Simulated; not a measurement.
# The 1T-NiO2 bilayer (AA) under a gate

How does the 1T-NiO2 bilayer (AA) take up charge from its gate?

Program: an electronic-structure code. Level of theory: plane-wave DFT, PBE-D3(BJ), built-in PAW. Results are calculated unless marked as measured.

### 1. Set-up

The cell holds 6 atoms: 4 O and 2 Ni. Cell: a = 2.590 Å, b = 2.590 Å, c = 44.780 Å, α = 90.0°, β = 90.0°, γ = 120.0°. Regions: layer 1: 1T-NiO2, 3 atoms (2 O and 1 Ni); layer 2: 1T-NiO2, 3 atoms (2 O and 1 Ni). Vacuum lies along c.

Coordinates:

```cif
data_structure
_symmetry_space_group_name_H-M 'P 1'
_symmetry_Int_Tables_number 1
_cell_length_a 2.5898
_cell_length_b 2.5898
_cell_length_c 44.7796
_cell_angle_alpha 90.000
_cell_angle_beta 90.000
_cell_angle_gamma 120.000
_cell_volume 260.11
loop_
_atom_site_label
_atom_site_type_symbol
_atom_site_fract_x
_atom_site_fract_y
_atom_site_fract_z
_atom_site_occupancy
O1 O 0.66667 0.33333 0.42318 1
Ni2 Ni 0.00000 0.00000 0.44540 1
O3 O 0.33333 0.66667 0.46762 1
O4 O 0.66667 0.33333 0.53238 1
Ni5 Ni 0.00000 0.00000 0.55460 1
O6 O 0.33333 0.66667 0.57682 1
```

### 2. Relaxing the slab

The starting cell is a guess, so the in-plane lattice and the atoms are relaxed first, with the slab cut off from its images along the normal.

input.yaml reads:

```yaml
crystal:
  lattice:
    - [2.589848, 0.0, 0.0]
    - [-1.294924, 2.2428741599, 0.0]
    - [0.0, 0.0, 44.7796383986]
  atoms:
    - { symbol: O, position: [0.6666666667, 0.3333333333, 0.4231834083] }
    - { symbol: Ni, position: [0.0, 0.0, 0.4454013099] }
    - { symbol: O, position: [0.3333333333, 0.6666666667, 0.4676192115] }
    - { symbol: O, position: [0.6666666667, 0.3333333333, 0.5323807885] }
    - { symbol: Ni, position: [0.0, 0.0, 0.5545986901] }
    - { symbol: O, position: [0.3333333333, 0.6666666667, 0.5768165917] }
  periodic: [true, true, false]
kpoints:
  mp_grid: { grid: [12, 12, 1] }
hamiltonian:
  xc: pbe
  dispersion: d3bj
scf:
  occupations: { method: fermi_dirac, width: 0.05 }
  convergence: { dr2_threshold: 1.0e-09 }
relax:
  f_tol: 0.004
  max_steps: 90
  cell: {}
output:
  write_potential: true
  write_density: true
  volumetric_format: npy
```

On the command line:

```sh
> dft run input.yaml --threads 4 --pin off --max-ram 12288MiB --backend cpu --events-out ev --progress --plain --runs-dir out
```

Numbers of over 12 decimals in the logs are rounded to 6 here.

Log:

```text
Warning: relax.cell: scf.convergence.dr2_threshold = 1e-9 eV is looser than the 2.10583807038e-10 eV advised for a relaxation that steers and ends on the stress (1e-10 eV for each atom of the cell: 6, times the square of relax.cell.stress_2d_tol = 0.05 N/m over 16.9 Å (the atoms' height at the walk's start and 5 Å past either face), 2.962e-2 GPa, over a crystal's default 0.05). What an SCF threshold leaves in a stress goes as its square root, and in the free energy as the threshold itself, and one threshold admits the most on a small cell: [figures from the program's tests cut] Set scf.convergence.dr2_threshold to 2.10583807038e-10 eV or tighter. [rest of the remark cut]
Engine: dft, x86_64-unknown-linux-gnu
Pseudopotentials: kind: paw
Pseudopotential: O, paw, valence charge 6, recommended cutoff 420 eV (normal), O.paw
Pseudopotential: Ni, paw, valence charge 18, recommended cutoff 420 eV (normal), Ni.paw
Functional definition: PBE
  parameter kappa = 0.804
  parameter beta = 0.066725
  exchange = pbe_x(kappa = kappa, mu = beta*pi^2/3)
  correlation = pbe_c(beta = beta)
Crystal: 6 atoms, lattice volume = 260.112 Å³
Basis set: ecut = 420 eV, 5207 PW (Γ), exchange–correlation on 36×36×600 points (8 copies of the dense FFT grid, shifted against one another)
Bands: 36, of which v1, the nominal top of the filled ones, is band 30 counted from 1 (29 counted from 0)
Symmetry: 12 space group operations
Space group: P-3m1 (ITA 164), of the structure as read, at distance tolerance 6.4e-5 Å
k-points: 19 of 144
Non-local potential: O, projectors of the file, l = 0: 2, l = 1: 2, l = 2: 1
Non-local potential: Ni, projectors of the file, l = 0: 3, l = 1: 2, l = 2: 3, l = 3: 1
PAW form: soft (Blöchl's): semilocal exchange-correlation on the pseudo side does not see the compensation charge
PAW one-centre angular grid: O, 110 points (default); XC on 64 Gauss nodes
PAW one-centre angular grid: Ni, 590 points (default); XC on 64 Gauss nodes
Initial density: superposition of atomic densities (neutral atoms: chi_scale 0, normalization atom), corrected by the library's trained network
Initial wavefunctions: pseudopotential atomic-orbital guess
Functional: x = pbe(κ = 0.804, μ = 0.219515), c = pbe(β = 0.066725)
SCF iter   1: F=—  HF=-13943.043499 eV  |F-HF|=—  |Δ(HF+E_count)|=         —  Δρ=6.82e-3  dr2=8.29e-2  ethr=1.77e-3  ⟨swp⟩=15.1  Hψ=4981  notcnv=0
preconditioner: auto → Resta (q_TF=auto, 2.137 Å⁻¹)  ε∞=2.8  [insulator: Δε(μ)=1.622 eV  Ē_g=11.361 eV  σ=0.050 eV  W_gap=1.00  n_scr=30 (ndim 8)  ℏωp=15.3 eV  f_vac=0.785  D(μ)=0.00/eV (n_scr^D=0)  ε∞_Penn≈2.8  vacuum switching on, ρ_ref=9.4e-3 e/Å³]
SCF iter   2: F=—  HF=-13943.071358 eV  |F-HF|=—  |Δ(HF+E_count)|=   2.79e-2  Δρ=1.17e-2  dr2=3.32e-1  ethr=1.38e-4  ⟨swp⟩=4.3  Hψ=1980  notcnv=0  defer=10
SCF iter   3: F=—  HF=-13943.037588 eV  |F-HF|=—  |Δ(HF+E_count)|=   3.38e-2  Δρ=2.43e-3  dr2=2.00e-2  ethr=1.38e-4  ⟨swp⟩=3.5  Hψ=1520  notcnv=0  defer=10
SCF iter   4: F=—  HF=-13943.039687 eV  |F-HF|=—  |Δ(HF+E_count)|=   2.10e-3  Δρ=3.00e-3  dr2=3.35e-2  ethr=3.33e-5  ⟨swp⟩=3.1  Hψ=1263  notcnv=0  defer=10
SCF iter   5: F=—  HF=-13943.036841 eV  |F-HF|=—  |Δ(HF+E_count)|=   2.85e-3  Δρ=4.35e-4  dr2=2.75e-4  ethr=3.33e-5  ⟨swp⟩=2.6  Hψ=925  notcnv=0  defer=10
SCF iter   6: F=—  HF=-13943.037073 eV  |F-HF|=—  |Δ(HF+E_count)|=   2.32e-4  Δρ=4.59e-4  dr2=4.43e-4  ethr=4.58e-7  ⟨swp⟩=4.2  Hψ=1878  notcnv=0  defer=10
SCF iter   7: F=—  HF=-13943.037041 eV  |F-HF|=—  |Δ(HF+E_count)|=   3.25e-5  Δρ=5.26e-5  dr2=1.03e-5  ethr=4.58e-7  ⟨swp⟩=3.1  Hψ=1172  notcnv=0  defer=10
SCF iter   8: F=—  HF=-13943.037069 eV  |F-HF|=—  |Δ(HF+E_count)|=   2.84e-5  Δρ=3.29e-5  dr2=3.47e-6  ethr=1.71e-8  ⟨swp⟩=3.7  Hψ=1604  notcnv=0  defer=10
SCF iter   9: F=—  HF=-13943.036923 eV  |F-HF|=—  |Δ(HF+E_count)|=   1.46e-4  Δρ=8.87e-6  dr2=2.52e-7  ethr=5.79e-9  ⟨swp⟩=1.6  Hψ=861  notcnv=0  defer=10
SCF iter  10: F=—  HF=-13943.036923 eV  |F-HF|=—  |Δ(HF+E_count)|=   1.91e-7  Δρ=1.45e-6  dr2=2.72e-9  ethr=4.20e-10  ⟨swp⟩=3.3  Hψ=1540  notcnv=0  defer=10
SCF iter  11: F=—  HF=-13943.036923 eV  |F-HF|=—  |Δ(HF+E_count)|=   1.78e-9  Δρ=9.55e-7  dr2=1.34e-9  ethr=1.67e-12  ⟨swp⟩=13.9  Hψ=6444  notcnv=0
SCF iter  12: F=-13943.036923 eV  HF=-13943.036923 eV  |F-HF|=1.93e-10  |Δ(HF+E_count)|=  6.29e-10  Δρ=2.90e-7  dr2=1.92e-10  ethr=1.67e-12  ⟨swp⟩=11.2  Hψ=5108  notcnv=0
SCF 1 converged in 12 iterations: F = -13943.036923 eV  dr2 = 1.92e-10
  greatest PAW one-centre occupation: 1.000 electrons in one spin orbital (limit 2), on the Ni atom at site 4 (counted from 0), in its partial waves of l = 0
relax step   1: F+E_penalty+E_count = -13943.03692319 eV  Δ(F+E_penalty+E_count) = +0.000e0 eV  max|allowed force component| = 1.323e0 eV/Å  Δτ_max = 0.0000 Å  P = +47.421 N/m  Ω = 260.112 Å³  fix = [c, alpha, beta]  reactions: c +0.000 N/m  (12 SCF iters, accepted)
Crystal: 6 atoms, lattice volume = 278.592 Å³
Basis set: ecut = 420 eV, 5531 PW (Γ), exchange–correlation on 36×36×600 points (8 copies of the dense FFT grid, shifted against one another)
Initial density: handed on by an earlier stage of this run
Initial wavefunctions: those handed on with the density
iter 1 solved again at ethr=1.09e-3 eV; its pass at ethr=3.10e-3 eV (dr2=6.52e-1 eV) is discarded
SCF iter   1: F=—  HF=-13943.348760 eV  |F-HF|=—  |Δ(HF+E_count)|=         —  Δρ=3.48e-2  dr2=6.47e-1  ethr=1.09e-3  ⟨swp⟩=1.9  Hψ=4922  notcnv=0
preconditioner: auto → Resta (q_TF=auto, 2.112 Å⁻¹)  ε∞=2.8  [insulator: Δε(μ)=1.351 eV  Ē_g=10.920 eV  σ=0.050 eV  W_gap=1.00  n_scr=30 (ndim 8)  ℏωp=14.8 eV  f_vac=0.796  D(μ)=0.00/eV (n_scr^D=0)  ε∞_Penn≈2.8  vacuum switching on, ρ_ref=8.6e-3 e/Å³]
SCF iter   2: F=—  HF=-13943.863552 eV  |F-HF|=—  |Δ(HF+E_count)|=   5.15e-1  Δρ=2.57e-2  dr2=2.06e0  ethr=1.08e-3  ⟨swp⟩=3.6  Hψ=1407  notcnv=0  defer=2  recentre
SCF iter   3: F=—  HF=-13943.682929 eV  |F-HF|=—  |Δ(HF+E_count)|=   1.81e-1  Δρ=2.28e-2  dr2=5.45e-1  ethr=1.08e-3  ⟨swp⟩=4.4  Hψ=1602  notcnv=0  defer=4
SCF iter   4: F=—  HF=-13943.765536 eV  |F-HF|=—  |Δ(HF+E_count)|=   8.26e-2  Δρ=1.23e-2  dr2=5.30e-2  ethr=9.08e-4  ⟨swp⟩=2.3  Hψ=977  notcnv=0  defer=4
SCF iter   5: F=—  HF=-13943.831992 eV  |F-HF|=—  |Δ(HF+E_count)|=   6.65e-2  Δρ=1.63e-3  dr2=4.52e-3  ethr=8.84e-5  ⟨swp⟩=5.0  Hψ=1837  notcnv=0  defer=4
SCF iter   6: F=—  HF=-13943.831522 eV  |F-HF|=—  |Δ(HF+E_count)|=   4.70e-4  Δρ=6.68e-4  dr2=1.93e-3  ethr=7.53e-6  ⟨swp⟩=3.1  Hψ=1454  notcnv=0  defer=4
[...]
relax step   7: F+E_penalty+E_count = -13944.12546885 eV  Δ(F+E_penalty+E_count) = -1.332e-4 eV  max|allowed force component| = 6.399e-4 eV/Å  Δτ_max = 0.0063 Å  P = -0.000 N/m  Ω = 300.706 Å³  energy of the carried Pulay correction = -4.825e-2 eV  fix = [c, alpha, beta]  reactions: c -0.000 N/m  (10 SCF iters, accepted)
relax step   8: F+E_penalty+E_count = -13944.25773066 eV  Δ(F+E_penalty+E_count) = -1.323e-1 eV  max|allowed force component| = 1.127e-2 eV/Å  Δτ_max = 0.0000 Å  P = +3.653 N/m  Ω = 300.706 Å³  fix = [c, alpha, beta]  reactions: c +0.000 N/m  stress off target by 3.65e0 N/m on what of the cell is left free  SCF on the basis re-selected at this cell (its energy is not comparable with the rows above)  (11 SCF iters)
relax step   9: F+E_penalty+E_count = -13944.26602891 eV  Δ(F+E_penalty+E_count) = -8.298e-3 eV  max|allowed force component| = 7.890e-3 eV/Å  Δτ_max = 0.0261 Å  P = +0.792 N/m  Ω = 305.333 Å³  energy of the carried Pulay correction = -5.614e-3 eV  fix = [c, alpha, beta]  reactions: c +0.000 N/m  (13 SCF iters, accepted)
relax step  10: F+E_penalty+E_count = -13944.26502052 eV  Δ(F+E_penalty+E_count) = +1.008e-3 eV  max|allowed force component| = 1.581e-2 eV/Å  Δτ_max = 0.0031 Å  P = -0.087 N/m  Ω = 306.587 Å³  energy of the carried Pulay correction = -7.258e-3 eV  fix = [c, alpha, beta]  reactions: c -0.000 N/m  (9 SCF iters, accepted)
relax step  11: F+E_penalty+E_count = -13944.26503494 eV  Δ(F+E_penalty+E_count) = -1.442e-5 eV  max|allowed force component| = 1.577e-4 eV/Å  Δτ_max = 0.0032 Å  P = -0.000 N/m  Ω = 306.597 Å³  energy of the carried Pulay correction = -7.272e-3 eV  fix = [c, alpha, beta]  reactions: c -0.000 N/m  (10 SCF iters, accepted)
relax step  12: F+E_penalty+E_count = -13944.27246413 eV  Δ(F+E_penalty+E_count) = -7.429e-3 eV  max|allowed force component| = 1.092e-4 eV/Å  Δτ_max = 0.0000 Å  P = +0.063 N/m  Ω = 306.597 Å³  fix = [c, alpha, beta]  reactions: c +0.000 N/m  stress off target by 6.33e-2 N/m on what of the cell is left free  SCF on the basis re-selected at this cell (its energy is not comparable with the rows above)  (8 SCF iters)
relax step  13: F+E_penalty+E_count = -13944.27235213 eV  Δ(F+E_penalty+E_count) = +1.120e-4 eV  max|allowed force component| = 4.944e-5 eV/Å  Δτ_max = 0.0002 Å  P = +0.001 N/m  Ω = 306.702 Å³  energy of the carried Pulay correction = -1.167e-4 eV  fix = [c, alpha, beta]  reactions: c +0.000 N/m  (7 SCF iters, accepted)
iter 1 solved again at ethr=1.00e-7 eV; its pass at ethr=3.10e-3 eV (dr2=6.01e-5 eV) is discarded
SCF iter   1: F=—  HF=-13944.272530 eV  |F-HF|=—  |Δ(HF+E_count)|=         —  Δρ=1.81e-6  dr2=2.65e-9  ethr=1.00e-7  ⟨swp⟩=6.4  Hψ=7729  notcnv=0
eigensolver tolerance schedule: the retry pair's looser diagonalisation over-reported the residual by 22670.76 of it (diagonalisation noise at 2.74 of the residual, at the tolerance the schedule requests for it); recorded, not acted on — ethr = c·dr2/N_el stays at c = 1.0e-1
preconditioner: auto → Resta (q_TF=auto, 2.079 Å⁻¹)  ε∞=2.8  [insulator: Δε(μ)=1.069 eV  Ē_g=10.349 eV  σ=0.050 eV  W_gap=1.00  n_scr=28 (ndim 8)  ℏωp=14.1 eV  f_vac=0.797  D(μ)=0.00/eV (n_scr^D=0)  ε∞_Penn≈2.8  vacuum switching on, ρ_ref=7.8e-3 e/Å³]
SCF iter   2: F=—  HF=-13944.272446 eV  |F-HF|=—  |Δ(HF+E_count)|=   8.48e-5  Δρ=1.51e-6  dr2=6.00e-9  ethr=4.42e-12  ⟨swp⟩=6.6  Hψ=3123  notcnv=0
SCF iter   3: F=—  HF=-13944.272446 eV  |F-HF|=—  |Δ(HF+E_count)|=  9.46e-11  Δρ=1.21e-6  dr2=4.38e-9  ethr=4.42e-12  ⟨swp⟩=2.6  Hψ=1159  notcnv=0
SCF iter   4: F=-13944.272446 eV  HF=-13944.272446 eV  |F-HF|=7.37e-10  |Δ(HF+E_count)|=  1.46e-10  Δρ=4.71e-7  dr2=3.41e-10  ethr=1.67e-12  ⟨swp⟩=17.1  Hψ=6041  notcnv=0
SCF 14 converged in 4 iterations: F = -13944.272446 eV  dr2 = 3.41e-10
relax step  14: F+E_penalty+E_count = -13944.27244554 eV  Δ(F+E_penalty+E_count) = -9.340e-5 eV  max|allowed force component| = 3.984e-5 eV/Å  Δτ_max = 0.0000 Å  P = +0.002 N/m  Ω = 306.702 Å³  fix = [c, alpha, beta]  reactions: c +0.000 N/m  stress off target by 2.07e-3 N/m on what of the cell is left free  SCF on the basis re-selected at this cell (its energy is not comparable with the rows above)  (4 SCF iters)
basis re-selected at this cell: Δ(F+E_penalty+E_count) = -9.340e-5 eV, ΔP = +0.001 N/m vs the last step (what re-selecting the basis moved, of the pressure what is left beyond the Pulay correction that the steps carried, after the strain that the cell walked since its last selection, with what the two solves' SCF thresholds leave and, on support functions, any second-order correction that the steps lacked; it is no m [...]
WARN: The output density's exchange-correlation potential varies sharply where the density is thin. Do not read a vacuum level from v_tot or v_xc, or from such a field of the output density. On a cell that repeats whose density bears no net charge and no dipole along the vacuum's axis use v_es (v_loc + v_h of the components); under efield.dipole_correction with no amplitude use v_es + v_field, which holds any externa [...]
SCF converged after 4 iterations
Free energy (F): -13944.272446 eV
Harris-Foulkes:  -13944.272446 eV  (|F-HF|=7.37e-10)
Internal energy: -13944.272440 eV  (E = F + TS)
E sigma→0 (E₀):  -13944.272443 eV
Entropy (-TS):   -0.000005 eV (-0.001 meV/atom)
Fermi energy:    -7.419576 eV
--- Per-component energies (eV) ---
  E_band       = -1918.857139
  E_kinetic    = 1246.616564
  E_local      = -415514.098195  (includes V_loc(G=0)·N_el)
  E_nonlocal   = 1444.158183
  E_hartree    = 206323.502722
  E_xc         = -461.873683
  E_vxc        = -591.517922  (∫ρ·V_xc dr)
  E_paw        = -3868.303641  (= ΣΔE_a)
  E_vpaw       = -1151.031806  (= ΣTr[D̂ρ^β])
  E_aug_tail   = 0.009596  (compensation charges beyond the density's cutoff)
  E_ewald      = 196886.494130
  E_disp       = -0.778116  (pairwise vdW)
  E_smearing   = -0.000005  (= −TS)
  E_closure    = 0.000000  (closes the sum)
  Σ components = -13944.272446   (vs F -13944.272446, Δ=0.00e0)
--- Forces (eV/Å), atoms counted from 1 ---
  atom   1  O      0.00000000     0.00000000    -0.00001035
  atom   2  Ni     0.00000000    -0.00000000    -0.00000562
  atom   3  O      0.00000000    -0.00000000     0.00003984
  atom   4  O      0.00000000     0.00000000    -0.00003984
  atom   5  Ni     0.00000000     0.00000000     0.00000562
  atom   6  O      0.00000000    -0.00000000     0.00001035
  max |Σ_I F_I| component: 9.11e-18 eV/Å
--- 2D stress c σ (N/m, compression-positive) ---
        0.002067      -0.000000      -0.000000
        0.000000       0.002067      -0.000000
       -0.000000      -0.000000       0.000000
  P = ½ c Tr σ = 0.0021 N/m
--- Band table (eV; the first three rows and the last of 19) ---
  k-point 0: bands = [... 26 lower, -9.0060, -8.9500, -8.2584, -8.0623, -5.7175, -5.7175, -5.6879, -5.6879, ... 2 higher]
  k-point 1: bands = [... 26 lower, -8.8734, -8.8264, -8.1985, -7.9824, -5.9377, -5.9206, -5.7711, -5.7381, ... 2 higher]
  k-point 2: bands = [... 26 lower, -8.7136, -8.6057, -8.2044, -7.9854, -6.4682, -6.4054, -5.8805, -5.8405, ... 2 higher]
  k-point 18: bands = [... 26 lower, -8.7618, -8.7618, -8.6966, -8.6966, -6.5360, -6.5360, -6.3565, -6.3565, ... 2 higher]
  the weakly bound empty levels are not read free of the cell's end (no_gap_told)
--- Relaxed structure (11 steps of the walk, 11 accepted, 3 SCFs on fresh bases) ---
  F+E_penalty+E_count = -13944.27244554 eV   max|allowed force component| = 3.984e-5 eV/Å   (the final SCF, on the basis selected at the relaxed cell)
  cell:  # Å, volume = 306.7020 Å³
    - [2.812242, 0.0, 0]
    - [-1.406121, 2.435473, 0]
    - [0, 0, 44.7796383986]
  atoms:
    - { symbol: O, position: [0.666667, 0.333333, 0.429056] }
    - { symbol: Ni, position: [6.10924630426922e-18, 0, 0.450175] }
    - { symbol: O, position: [0.333333, 0.666667, 0.471214] }
    - { symbol: O, position: [0.666667, 0.333333, 0.528786] }
    - { symbol: Ni, position: [-6.109246304269219e-18, 0, 0.549825] }
    - { symbol: O, position: [0.333333, 0.666667, 0.570944] }
```

Elapsed: 29 s, on 4 threads of Intel Xeon Gold 6455B (Sapphire Rapids), shared host; peak memory 0.83 GiB.

This run has no spin polarisation, although Ni can carry a moment.

The steps of the relaxation:

| step | energy less that of the first step (eV) | largest force component (eV/Å) | volume (Å³) |
| --- | --- | --- | --- |
| 1 | 0.0000 | 1.3232 | 260.11 |
| 2 | -0.7944 | 0.6941 | 278.59 |
| 3 | -1.0837 | 0.1978 | 298.10 |
| 4 | -1.0846 | 0.1304 | 297.47 |
| 5 | -1.0886 | 0.0061 | 300.55 |
| 6 | -1.0884 | 0.0077 | 300.78 |
| 7 | -1.0885 | 0.0006 | 300.71 |
| 8* | -1.2208 | 0.0113 | 300.71 |
| 9 | -1.2291 | 0.0079 | 305.33 |
| 10 | -1.2281 | 0.0158 | 306.59 |
| 11 | -1.2281 | 0.0002 | 306.60 |
| 12* | -1.2355 | 0.0001 | 306.60 |
| 13 | -1.2354 | 0.0000 | 306.70 |
| 14* | -1.2355 | 0.0000 | 306.70 |

Relaxation steps marked * repeat the geometry before them on a plane-wave basis chosen anew for their cell, so energy and pressure can jump there.

Forces are held to the 12 operations that the run works with; a distortion that breaks them can't arise in this run.

| cell as run | before | after | change |
| --- | --- | --- | --- |
| a (Å) | 2.590 | 2.812 | +8.6 % |
| b (Å) | 2.590 | 2.812 | +8.6 % |

The atoms that moved most (Å, along periodic axes as changes of fractional coordinates times the final cell, across vacuum about the mean position):

| atom | dx | dy | dz | length |
| --- | --- | --- | --- | --- |
| O1 | 0.000 | 0.000 | 0.263 | 0.263 |
| O6 | 0.000 | 0.000 | -0.263 | 0.263 |
| Ni5 | 0.000 | 0.000 | -0.214 | 0.214 |
| Ni2 | 0.000 | 0.000 | 0.214 | 0.214 |
| O3 | 0.000 | 0.000 | 0.161 | 0.161 |
| O4 | 0.000 | 0.000 | -0.161 | 0.161 |

Final coordinates:

```xyz
6
Lattice="2.8122 0.0000 0.0000 -1.4061 2.4355 0.0000 0.0000 0.0000 44.7796" Properties=species:S:1:pos:R:3
O     1.4061    0.8118   19.2130
Ni    0.0000    0.0000   20.1587
O     0.0000    1.6236   21.1008
O     1.4061    0.8118   23.6788
Ni    0.0000    0.0000   24.6210
O     0.0000    1.6236   25.5667
```

The lattice constant a goes from 2.590 to 2.812 Å.

(Continued in part 2 of 3.)

[Logs are printed without paths, hosts, clocks, repeated set-up lines and the standing remarks that a program may print on its own settings, such as how far it seeks lower states.]

[Hosts, paths, dates, database ids (printed as entryN), source tags and the programs' standing remarks are cut or masked in the printed files.]

[Maps of the electrostatic potential energy from the program leave out the sawtooth potential of an applied field or a dipole correction, so their vacuum need not be flat; planar profiles and work functions include it.]
